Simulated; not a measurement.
# Calculated records

```
! title: BaTi3Ni: relaxing a made-up structure
! method: DFT, PBE, plane-wave PAW, files of the set soft_1, scalar-relativistic, ferromagnetic start, cell and ions relaxed at zero pressure; PAW set soft_1
! program: unnamed code
! settings: cutoff 420 eV, 8×8×8 k-mesh, Fermi-Dirac occupations, smearing width 0.05 eV, collinear spin, PAW set soft 1, starting moments 0 1 1 1 1 μB
! cost: 1 run, 2.9 min in all on 4 threads of Arm Neoverse V2, shared host (the runs of this entry)
! notes: The run is spin-polarised, with a total moment of 0.77 μB a cell (absolute 0.87). The program’s warnings: seeded moment not kept. Spin-orbit coupling is left out, which can matter for elements this heavy.
! space group, relaxed: I-4m2
! conventional cell: a = 4.469, b = 4.469, c = 11.562 Å; α = 90.0°, β = 90.0°, γ = 90.0°
! volume per atom: 23.09 Å³ (guess 21.24)
! total moment: 0.77 μB in the cell of 5 atoms
CELL_PARAMETERS angstrom
-2.23464 2.23464 5.78103
2.23464 -2.23464 5.78103
2.23464 2.23464 -5.78103
ATOMIC_POSITIONS crystal
Ba 0.00000 0.00000 0.00000
Ni 0.25000 0.75000 0.50000
Ti 0.75000 0.25000 0.50000
Ti 0.34558 0.34558 0.00000
Ti 0.65442 0.65442 0.00000
```

[Logs are printed without paths, hosts, clocks, repeated set-up lines and the standing remarks that a program may print on its own settings, such as how far it seeks lower states.]

[Hosts, paths, dates, database ids (printed as entryN), source tags and the programs' standing remarks are cut or masked in the printed files.]
